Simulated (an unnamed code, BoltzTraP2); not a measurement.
**Band extrema and thermoelectric coefficients of CsNaBr2 (invented, alpha-NaFeO2 type)**

Aim: where do the bands of CsNaBr2 (invented, alpha-NaFeO2 type) have their extrema, how heavy are electrons and holes, and what Seebeck coefficient follows?

Main program and level: unnamed code; DFT PBEsol, scalar-relativistic, plane waves, PAW.

### 1. Starting point

Symmetry: R-3m, No. 166, trigonal system. The conventional cell has a = 4.674 Å, b = 4.674 Å, c = 22.898 Å, α = 90.00°, β = 90.00°, γ = 120.00°. Nearest to Na lie 6 Br at 3.31 Å. Nearest to Cs lie 6 Br at 3.31 Å. Br has 3 Na at 3.31 Å and 3 Cs at 3.31 Å nearest. Farther neighbours and most contacts between anions are not listed.

### 2. A first look on a coarse mesh

A cheap first run: it tells metal from semiconductor and sets the mesh and the occupations of what follows.

input.yaml reads:

```yaml
crystal:
  lattice:
    - [2.336988, 1.349261, 7.632571]
    - [-2.336988, 1.349261, 7.632571]
    - [0.0, -2.698521, 7.632571]
  atoms:
    - { symbol: Na, position: [1.0, 0.0, 0.0] }
    - { symbol: Cs, position: [0.5, 0.5, 0.5] }
    - { symbol: Br, position: [0.25, 0.25, 0.25] }
    - { symbol: Br, position: [0.75, 0.75, 0.75] }
kpoints:
  mp_grid: { grid: [6, 6, 6] }
hamiltonian:
  xc: pbesol
scf:
  occupations: { method: gaussian, width: 0.1 }
output:
  forces: true
  stress: true
  eigenvalues: true
```

Started as:

```console
dft run input.yaml --threads 2 --pin off --max-ram 5120MiB --backend cpu --events-out ev --progress --plain --runs-dir out
```

Numbers of over 12 decimals in the logs are rounded to 6 here.

Log:

```text
basis.fft_grid_basis auto: the FFT boxes are laid along the combinations [[1, 0, -1], [0, 1, -1], [0, 0, 1]] of the cell's own vectors, 4.674, 4.674 and 8.096 Å long. The dense box has 32×32×60 points. Along the cell's own vectors, as sized, it would have 60×60×60, 3.52 times as many. Of the 12 symmetry operations that the crystal satisfies within crystal.symmetry.tolerance (time reversal apart; of a slab, those that [...]
Engine: dft, aarch64-unknown-linux-gnu
Pseudopotentials: kind: paw
Pseudopotential: Na, paw, valence charge 9, recommended cutoff 420 eV (normal), Na.paw
Pseudopotential: Cs, paw, valence charge 9, recommended cutoff 420 eV (normal), Cs.paw
Pseudopotential: Br, paw, valence charge 7, recommended cutoff 420 eV (normal), Br.paw
Functional definition: PBEsol
  exchange = pbesol_x
  correlation = pbesol_c
Crystal: 4 atoms, lattice volume = 144.402 Å³
Basis set: ecut = 420 eV, 2815 PW (Γ), FFT grids on a1−a3, a2−a3, a3, exchange–correlation on 64×64×120 points (8 copies of the dense FFT grid, shifted against one another)
Bands: 20, of which v1, the nominal top of the filled ones, is band 16 counted from 1 (15 counted from 0)
Symmetry: 12 space group operations
Space group: R-3m (ITA 166), of the structure as read, at distance tolerance 5.2e-5 Å
k-points: 32 of 216
Non-local potential: Na, projectors of the file, l = 0: 3, l = 1: 2, l = 2: 1
Non-local potential: Cs, projectors of the file, l = 0: 3, l = 1: 2, l = 2: 2, l = 3: 2
Non-local potential: Br, projectors of the file, l = 0: 2, l = 1: 2, l = 2: 2
PAW form: soft (Blöchl's): semilocal exchange-correlation on the pseudo side does not see the compensation charge
PAW frozen core: Na, regenerated for the run's functional, and the local potential with it (the file was generated under x = pbe(κ = 0.804, μ = 0.219515), c = pbe(β = 0.066725))
PAW frozen core: Cs, regenerated for the run's functional, and the local potential with it (the file was generated under x = pbe(κ = 0.804, μ = 0.219515), c = pbe(β = 0.066725))
PAW frozen core: Br, regenerated for the run's functional, and the local potential with it (the file was generated under x = pbe(κ = 0.804, μ = 0.219515), c = pbe(β = 0.066725))
PAW one-centre angular grid: Na, 110 points (default); XC on 64 Gauss nodes
PAW one-centre angular grid: Cs, 194 points (default); XC on 64 Gauss nodes
PAW one-centre angular grid: Br, 110 points (default); XC on 64 Gauss nodes
Initial density: superposition of atomic densities (neutral atoms: chi_scale 0, normalization atom), corrected by the library's trained network
Initial wavefunctions: pseudopotential atomic-orbital guess
Functional: x = pbesol(κ = 0.804, μ = 0.123457), c = pbesol(β = 0.046)
SCF iter   1: F=—  HF=-12540.768688 eV  |F-HF|=—  |Δ(HF+E_count)|=         —  Δρ=1.65e-3  dr2=3.99e-3  ethr=1.77e-3  ⟨swp⟩=8.7  Hψ=3611  notcnv=0
preconditioner: auto → Resta (q_TF=auto, 2.122 Å⁻¹)  ε∞=2.9  [insulator: Δε(μ)=3.935 eV  Ē_g=10.549 eV  σ=0.100 eV  W_gap=1.00  n_scr=28 (ndim 8)  ℏωp=14.5 eV  f_vac=0.057  D(μ)=0.00/eV (n_scr^D=0)  ε∞_Penn≈2.9]
SCF iter   2: F=—  HF=-12540.767914 eV  |F-HF|=—  |Δ(HF+E_count)|=   7.74e-4  Δρ=7.72e-4  dr2=1.02e-3  ethr=1.25e-5  ⟨swp⟩=2.2  Hψ=1430  notcnv=0
SCF iter   3: F=—  HF=-12540.768132 eV  |F-HF|=—  |Δ(HF+E_count)|=   2.18e-4  Δρ=1.97e-4  dr2=5.84e-5  ethr=3.19e-6  ⟨swp⟩=2.1  Hψ=867  notcnv=0
SCF iter   4: F=—  HF=-12540.768201 eV  |F-HF|=—  |Δ(HF+E_count)|=   6.89e-5  Δρ=4.56e-5  dr2=4.77e-6  ethr=1.83e-7  ⟨swp⟩=2.8  Hψ=1179  notcnv=0
SCF iter   5: F=—  HF=-12540.768211 eV  |F-HF|=—  |Δ(HF+E_count)|=   9.26e-6  Δρ=1.48e-5  dr2=3.48e-7  ethr=1.49e-8  ⟨swp⟩=2.0  Hψ=938  notcnv=0
SCF iter   6: F=-12540.768212 eV  HF=-12540.768212 eV  |F-HF|=1.92e-8  |Δ(HF+E_count)|=   1.38e-6  Δρ=2.39e-6  dr2=1.13e-8  ethr=3.13e-10  ⟨swp⟩=7.5  Hψ=3411  notcnv=0
SCF 1 converged in 6 iterations: F = -12540.768212 eV  dr2 = 1.13e-8
  greatest PAW one-centre occupation: 0.999 electrons in one spin orbital (limit 2), on the Na atom at site 0 (counted from 0), in its partial waves of l = 0
SCF converged after 6 iterations
Free energy (F): -12540.768212 eV
Harris-Foulkes:  -12540.768212 eV  (|F-HF|=1.92e-8)
Internal energy: -12540.768212 eV  (E = F + TS)
E sigma→0 (E₀):  -12540.768212 eV
Fermi energy:    3.438441 eV
--- Per-component energies (eV) ---
  E_band       = -313.872651
  E_kinetic    = 533.736068
  E_local      = -2107.441921  (includes V_loc(G=0)·N_el)
  E_nonlocal   = 288.215551
  E_hartree    = 721.235890
  E_xc         = -736.643395
  E_vxc        = -386.662078  (∫ρ·V_xc dr)
  E_paw        = -9642.702714  (= ΣΔE_a)
  E_vpaw       = -84.191109  (= ΣTr[D̂ρ^β])
  E_aug_tail   = -0.000003  (compensation charges beyond the density's cutoff)
  E_ewald      = -1597.551082
  E_core_change = 0.383394  (= ΣΔE_core)
  E_smearing   = -0.000000  (= −TS)
  E_closure    = 0.000000  (closes the sum)
  Σ components = -12540.768212   (vs F -12540.768212, Δ=0.00e0)
--- Forces (eV/Å), atoms counted from 1 ---
  atom   1  Na    -0.00000000     0.00000000    -0.00000000
  atom   2  Cs    -0.00000000     0.00000000    -0.00000000
  atom   3  Br     0.00000000     0.00000002     0.98508196
  atom   4  Br    -0.00000000    -0.00000002    -0.98508196
  max |Σ_I F_I| component: 3.99e-29 eV/Å
--- Stress (GPa, compression-positive) ---
        1.280000       0.000000      -0.000000
        0.000000       1.280000      -0.000000
       -0.000000      -0.000000       1.181738
  P = ⅓ Tr σ = 1.2472 GPa (12.472 kbar)
--- Band table (eV; the first three rows and the last of 32) ---
  k-point 0: bands = [... 12 lower, 0.9411, 1.3776, 1.4015, 1.4015, 5.4095, 7.8878, 8.3887, 8.6179]
  k-point 1: bands = [... 12 lower, 0.9314, 1.0909, 1.3721, 1.3865, 5.9990, 7.7296, 8.3686, 8.7788]
  k-point 2: bands = [... 12 lower, 0.8701, 1.1108, 1.2517, 1.3975, 6.8764, 7.4006, 8.8725, 9.0741]
  k-point 31: bands = [... 12 lower, 1.0054, 1.0054, 1.3301, 1.3301, 6.5175, 6.9258, 8.1262, 8.7330]
```

The job ended after 2.8 s (2 threads of Arm Neoverse V2, shared host; peak memory 0.41 GiB).

Numbers from this step:

```
free energy                         : -12540.7682 eV
pressure                            : 1.247 GPa
energy per atom                     : -3135.1921 eV
volume per atom                     : 36.10 Å³
VBM k                               : 0, 0, -0.5
CBM k                               : 0, 0, 0
gap on the ground-state mesh        : 3.945 eV
direct gap on the ground-state mesh : 4.008 eV
```

Force by atom:

| atom | x (eV/Å) | y (eV/Å) | z (eV/Å) | size |
| --- | --- | --- | --- | --- |
| Na1 | 0.000 | 0.000 | 0.000 | 0.000 |
| Cs2 | 0.000 | 0.000 | 0.000 | 0.000 |
| Br3 | 0.000 | 0.000 | 0.985 | 0.985 |
| Br4 | 0.000 | 0.000 | -0.985 | 0.985 |

The cell starts compressed (1.2 GPa), and the mesh shows a gap of 3.94 eV.

### 3. Rough relaxation

The start is far from rest, so a rough relaxation on the coarse mesh comes first.

input.yaml, as its differences from that of step 2:

```diff
@@ -20 +20,6 @@
   eigenvalues: true
+relax:
+  adjacent_minimum: "off"
+  f_tol: 0.05
+  max_steps: 80
+  cell: { stress_tol: 0.5 }
```

Log:

```text
[...]
Crystal: 4 atoms, lattice volume = 144.402 Å³
Basis set: ecut = 420 eV, 2815 PW (Γ), FFT grids on a1−a3, a2−a3, a3, exchange–correlation on 64×64×120 points (8 copies of the dense FFT grid, shifted against one another)
Bands: 20, of which v1, the nominal top of the filled ones, is band 16 counted from 1 (15 counted from 0)
Symmetry: 12 space group operations
[...]
k-points: 32 of 216
[...]
SCF iter   1: F=—  HF=-12540.768688 eV  |F-HF|=—  |Δ(HF+E_count)|=         —  Δρ=1.65e-3  dr2=3.99e-3  ethr=1.77e-3  ⟨swp⟩=8.7  Hψ=3611  notcnv=0
[...]
SCF iter   6: F=-12540.768212 eV  HF=-12540.768212 eV  |F-HF|=1.91e-8  |Δ(HF+E_count)|=   1.38e-6  Δρ=2.35e-6  dr2=1.09e-8  ethr=3.13e-10  ⟨swp⟩=7.5  Hψ=3406  notcnv=0
SCF 1 converged in 6 iterations: F = -12540.768212 eV  dr2 = 1.09e-8
[...]
relax step   1: F+E_penalty+E_count = -12540.76821196 eV  Δ(F+E_penalty+E_count) = +0.000e0 eV  max|allowed force component| = 9.851e-1 eV/Å  Δτ_max = 0.0000 Å  P = +1.247 GPa  Ω = 144.402 Å³  (6 SCF iters, dr2 threshold 1.00e-7 eV, accepted)
Crystal: 4 atoms, lattice volume = 148.001 Å³
Basis set: ecut = 420 eV, 2917 PW (Γ), FFT grids on a1−a3, a2−a3, a3, exchange–correlation on 64×64×120 points (8 copies of the dense FFT grid, shifted against one another)
[...]
iter 1 solved again at ethr=8.42e-5 eV; its pass at ethr=3.10e-3 eV (dr2=2.69e-2 eV) is discarded
[...]
SCF iter   6: F=-12541.050129 eV  HF=-12541.050129 eV  |F-HF|=3.21e-8  |Δ(HF+E_count)|=   1.14e-6  Δρ=6.38e-6  dr2=4.93e-8  ethr=1.25e-9  ⟨swp⟩=5.2  Hψ=2765  notcnv=0
SCF 2 converged in 6 iterations: F = -12541.050129 eV  dr2 = 4.93e-8
relax step   2: F+E_penalty+E_count = -12541.05012948 eV  Δ(F+E_penalty+E_count) = -2.819e-1 eV  max|allowed force component| = 4.176e-1 eV/Å  Δτ_max = 0.1950 Å  P = -0.191 GPa  Ω = 148.001 Å³  energy of the carried Pulay correction = -1.749e-4 eV  (6 SCF iters, dr2 threshold 4.00e-7 eV, accepted)
Crystal: 4 atoms, lattice volume = 143.892 Å³
Basis set: ecut = 420 eV, 2839 PW (Γ), FFT grids on a1−a3, a2−a3, a3, exchange–correlation on 64×64×120 points (8 copies of the dense FFT grid, shifted against one another)
[...]
SCF iter   6: F=-12541.138703 eV  HF=-12541.138703 eV  |F-HF|=9.82e-8  |Δ(HF+E_count)|=   6.91e-7  Δρ=5.04e-6  dr2=3.98e-8  ethr=1.25e-9  ⟨swp⟩=6.1  Hψ=2922  notcnv=0
SCF 3 converged in 6 iterations: F = -12541.138703 eV  dr2 = 3.98e-8
relax step   3: F+E_penalty+E_count = -12541.13870347 eV  Δ(F+E_penalty+E_count) = -8.857e-2 eV  max|allowed force component| = 1.034e-2 eV/Å  Δτ_max = 0.1797 Å  P = -0.337 GPa  Ω = 143.892 Å³  energy of the carried Pulay correction = +2.515e-5 eV  (6 SCF iters, dr2 threshold 4.00e-7 eV, accepted)
[...]
SCF iter   1: F=—  HF=-12541.138356 eV  |F-HF|=—  |Δ(HF+E_count)|=         —  Δρ=8.55e-5  dr2=3.05e-7  ethr=6.86e-7  ⟨swp⟩=3.2  Hψ=5463  notcnv=0
eigensolver tolerance schedule: the retry pair's looser diagonalisation over-reported the residual by 719.39 of it (diagonalisation noise at 0.19 of the residual, at the tolerance the schedule requests for it); recorded, not acted on — ethr = c·dr2/N_el stays at c = 1.0e-1
[...]
SCF iter   2: F=—  HF=-12541.138594 eV  |F-HF|=—  |Δ(HF+E_count)|=   2.37e-4  Δρ=4.30e-5  dr2=7.48e-8  ethr=9.53e-10  ⟨swp⟩=3.1  Hψ=1340  notcnv=0
SCF iter   3: F=-12541.138673 eV  HF=-12541.138672 eV  |F-HF|=5.55e-7  |Δ(HF+E_count)|=   7.87e-5  Δρ=3.81e-6  dr2=2.95e-9  ethr=1.25e-11  ⟨swp⟩=5.8  Hψ=3758  notcnv=0
SCF 4 converged in 3 iterations: F = -12541.138673 eV  dr2 = 2.95e-9
relax step   4: F+E_penalty+E_count = -12541.13867297 eV  Δ(F+E_penalty+E_count) = +3.050e-5 eV  max|allowed force component| = 1.037e-2 eV/Å  Δτ_max = 0.0000 Å  P = -0.338 GPa  Ω = 143.892 Å³  stress off target by 4.07e-1 GPa  SCF on the basis re-selected at this cell (its energy is not comparable with the rows above)  (3 SCF iters)
basis re-selected at this cell: Δ(F+E_penalty+E_count) = +3.050e-5 eV, ΔP = -0.000 GPa vs the last step (what re-selecting the basis moved, of the pressure what is left beyond the Pulay correction that the steps carried, after the strain that the cell walked since its last selection, with what the two solves' SCF thresholds leave and, on support functions, any second-order correction that the steps lacked; it is no m [...]
SCF converged after 3 iterations
Free energy (F): -12541.138673 eV
[...]
Internal energy: -12541.138673 eV  (E = F + TS)
E sigma→0 (E₀):  -12541.138673 eV
Fermi energy:    3.624547 eV
[...]
--- Forces (eV/Å), atoms counted from 1 ---
  atom   1  Na    -0.00000000     0.00000000     0.00000000
  atom   2  Cs    -0.00000000    -0.00000000    -0.00000000
  atom   3  Br     0.00000000    -0.00000000    -0.01037305
  atom   4  Br    -0.00000000     0.00000000     0.01037305
  max |Σ_I F_I| component: 4.30e-30 eV/Å
--- Stress (GPa, compression-positive) ---
       -0.406687       0.000000       0.000000
        0.000000      -0.406687       0.000000
        0.000000       0.000000      -0.199127
  P = ⅓ Tr σ = -0.3375 GPa (-3.375 kbar)
--- Band table (eV; the first three rows and the last of 32) ---
  k-point 0: bands = [... 12 lower, 1.1774, 1.5264, 1.5264, 1.6832, 5.5659, 7.5049, 7.8401, 8.4738]
  k-point 1: bands = [... 12 lower, 1.1176, 1.2106, 1.5071, 1.5678, 6.2325, 7.5385, 7.9104, 8.7436]
  k-point 2: bands = [... 12 lower, 0.9928, 1.0165, 1.4776, 1.4802, 7.0179, 7.3983, 8.8664, 8.9501]
  k-point 31: bands = [... 12 lower, 1.3133, 1.3133, 1.3818, 1.3818, 6.8127, 6.9291, 7.1896, 8.6616]
--- Relaxed structure (3 steps of the walk, 3 accepted, 1 SCFs on fresh bases) ---
  F+E_penalty+E_count = -12541.13867297 eV   max|allowed force component| = 1.037e-2 eV/Å   (the final SCF, on the basis selected at the relaxed cell)
  cell:  # Å, volume = 143.8922 Å³
    - [2.319076, 1.338919, 7.723547]
    - [-2.319076, 1.338919, 7.723547]
    - [0, -2.677838, 7.723547]
  atoms:
    - { symbol: Na, position: [1.0, 0.0, 5.551115123125783e-17] }
    - { symbol: Cs, position: [0.500000, 0.500000, 0.500000] }
    - { symbol: Br, position: [0.266362, 0.266362, 0.266362] }
    - { symbol: Br, position: [0.733638, 0.733638, 0.733638] }
```

Elapsed: 13 s, on 2 threads; peak memory 0.43 GiB; 25 s of CPU time.

The steps of the relaxation:

| step | energy less that of the first step (eV) | largest force component (eV/Å) | pressure (GPa) | volume (Å³) |
| --- | --- | --- | --- | --- |
| 1 | 0.0000 | 0.9851 | 1.25 | 144.40 |
| 2 | -0.2819 | 0.4176 | -0.19 | 148.00 |
| 3 | -0.3705 | 0.0103 | -0.34 | 143.89 |
| 4* | -0.3705 | 0.0104 | -0.34 | 143.89 |

Relaxation steps marked * repeat the geometry before them on a plane-wave basis chosen anew for their cell, so energy and pressure can jump there.

Forces are held to the 12 operations that the run works with; a distortion that breaks them can't arise in this run.

| conventional cell, symmetrised | before | after | change |
| --- | --- | --- | --- |
| a (Å) | 4.674 | 4.638 | -0.8 % |
| b (Å) | 4.674 | 4.638 | -0.8 % |
| c (Å) | 22.898 | 23.171 | +1.2 % |
| volume (Å³/atom) | 36.10 | 35.97 | -0.4 % |

The atoms that moved most (Å, as changes of fractional coordinates times the final cell):

| atom | dx | dy | dz | length |
| --- | --- | --- | --- | --- |
| Br4 | 0.000 | 0.000 | -0.379 | 0.379 |
| Br3 | 0.000 | 0.000 | 0.379 | 0.379 |

Numbers from this step:

```yaml
free_energy: -12541.1387 eV
pressure: -0.3375 GPa
energy_per_atom: -3135.2847 eV
volume_per_atom: 35.97 Å³
vbm_k: 0, 0, 0
gap_on_the_ground_state_mesh: 3.883 eV
direct_gap_on_the_ground_state_mesh: 3.883 eV
```

The relaxation ends with a largest force component of 0.010 eV/Å and a pressure of -0.34 GPa.

### 4. Relaxing the structure

Gaps and masses hang on the geometry, which is therefore relaxed at this level first.

input.yaml reads:

```yaml
crystal:
  lattice:
    - [2.3190758519, 1.338919236, 7.7235473702]
    - [-2.3190758519, 1.338919236, 7.7235473702]
    - [0.0, -2.677837966, 7.7235474579]
  atoms:
    - { symbol: Na, position: [1.0, 0.0, 0.0] }
    - { symbol: Cs, position: [0.5, 0.5, 0.5] }
    - { symbol: Br, position: [0.2663624361, 0.2663624361, 0.2663624361] }
    - { symbol: Br, position: [0.7336375639, 0.7336375639, 0.7336375639] }
kpoints:
  mp_grid: { grid: [6, 6, 6] }
hamiltonian:
  xc: pbesol
scf:
  occupations: { method: gaussian, width: 0.02 }
output:
  forces: true
  stress: true
  eigenvalues: true
relax:
  adjacent_minimum: "off"
  f_tol: 0.005
  max_steps: 80
  cell: { stress_tol: 0.05 }
```

Log:

```text
[...]
Crystal: 4 atoms, lattice volume = 143.892 Å³
Basis set: ecut = 420 eV, 2839 PW (Γ), FFT grids on a1−a3, a2−a3, a3, exchange–correlation on 64×64×120 points (8 copies of the dense FFT grid, shifted against one another)
Bands: 20, of which v1, the nominal top of the filled ones, is band 16 counted from 1 (15 counted from 0)
Symmetry: 12 space group operations
[...]
--- Relaxed structure (5 steps of the walk, 5 accepted, 1 SCFs on fresh bases) ---
[...]
cell:  # Å, volume = 140.2953 Å³
    - [2.283054, 1.318122, 7.769980]
    - [-2.283054, 1.318122, 7.769980]
    - [0, -2.636244, 7.769980]
  atoms:
    - { symbol: Na, position: [1.000000, 0.0, -5.551115123125783e-17] }
    - { symbol: Cs, position: [0.5, 0.5, 0.500000] }
    - { symbol: Br, position: [0.266274, 0.266274, 0.266274] }
    - { symbol: Br, position: [0.733726, 0.733726, 0.733726] }
[key lines of the parts left out:]
SCF converged after 5 iterations
Free energy (F): -12541.143930 eV
Fermi energy:    3.836131 eV
P = ⅓ Tr σ = 0.0158 GPa (0.158 kbar)
```

It took 19 s on 2 threads; peak memory 0.43 GiB; 37 s of CPU time.

Step by step:

| step | energy less that of the first step (eV) | largest force component (eV/Å) | pressure (GPa) | volume (Å³) |
| --- | --- | --- | --- | --- |
| 1 | 0.0000 | 0.0104 | -0.34 | 143.89 |
| 2 | -0.0031 | 0.0069 | -0.19 | 142.45 |
| 3 | -0.0051 | 0.0201 | 0.06 | 139.83 |
| 4 | -0.0054 | 0.0128 | 0.04 | 140.15 |
| 5 | -0.0054 | 0.0035 | 0.01 | 140.30 |
| 6* | -0.0053 | 0.0036 | 0.02 | 140.30 |

Relaxation steps marked * repeat the geometry before them on a plane-wave basis chosen anew for their cell, so energy and pressure can jump there.

The run keeps the 12 symmetry operations that it works with, so distortions that break them were not tested.

| conventional cell, symmetrised | before | after | change |
| --- | --- | --- | --- |
| a (Å) | 4.638 | 4.566 | -1.6 % |
| b (Å) | 4.638 | 4.566 | -1.6 % |
| c (Å) | 23.171 | 23.310 | +0.6 % |
| volume (Å³/atom) | 35.97 | 35.07 | -2.5 % |

The relaxed structure:

```cif
data_structure
_symmetry_space_group_name_H-M 'P 1'
_symmetry_Int_Tables_number 1
_cell_length_a 8.2050
_cell_length_b 8.2050
_cell_length_c 8.2050
_cell_angle_alpha 32.312
_cell_angle_beta 32.312
_cell_angle_gamma 32.312
_cell_volume 140.30
loop_
_atom_site_label
_atom_site_type_symbol
_atom_site_fract_x
_atom_site_fract_y
_atom_site_fract_z
_atom_site_occupancy
Na1 Na 0.00000 0.00000 0.00000 1
Cs2 Cs 0.50000 0.50000 0.50000 1
Br3 Br 0.26627 0.26627 0.26627 1
Br4 Br 0.73373 0.73373 0.73373 1
```

Numbers from this step:

* free energy: -12541.1439 eV
* pressure: 0.01577 GPa
* energy per atom: -3135.2860 eV
* volume per atom: 35.07 Å³
* gap on the ground-state mesh: 3.945 eV
* direct gap on the ground-state mesh: 3.945 eV

The relaxation ends with a largest force component of 0.0036 eV/Å and a pressure of 0.02 GPa. For the gap on the ground-state mesh, step 3 gave 3.88 eV; this run, with smearing width 0.02 eV and other force threshold, gives 3.95 eV.

(Continued in part 2 of 3.)

[Launcher and loader lines and one remark on files are left out of these logs.]

[Logs are printed without paths, hosts, clocks, repeated set-up lines and the standing remarks that a program may print on its own settings, such as how far it seeks lower states.]

[Hosts, paths, dates, database ids (printed as entryN), source tags and the programs' standing remarks are cut or masked in the printed files.]
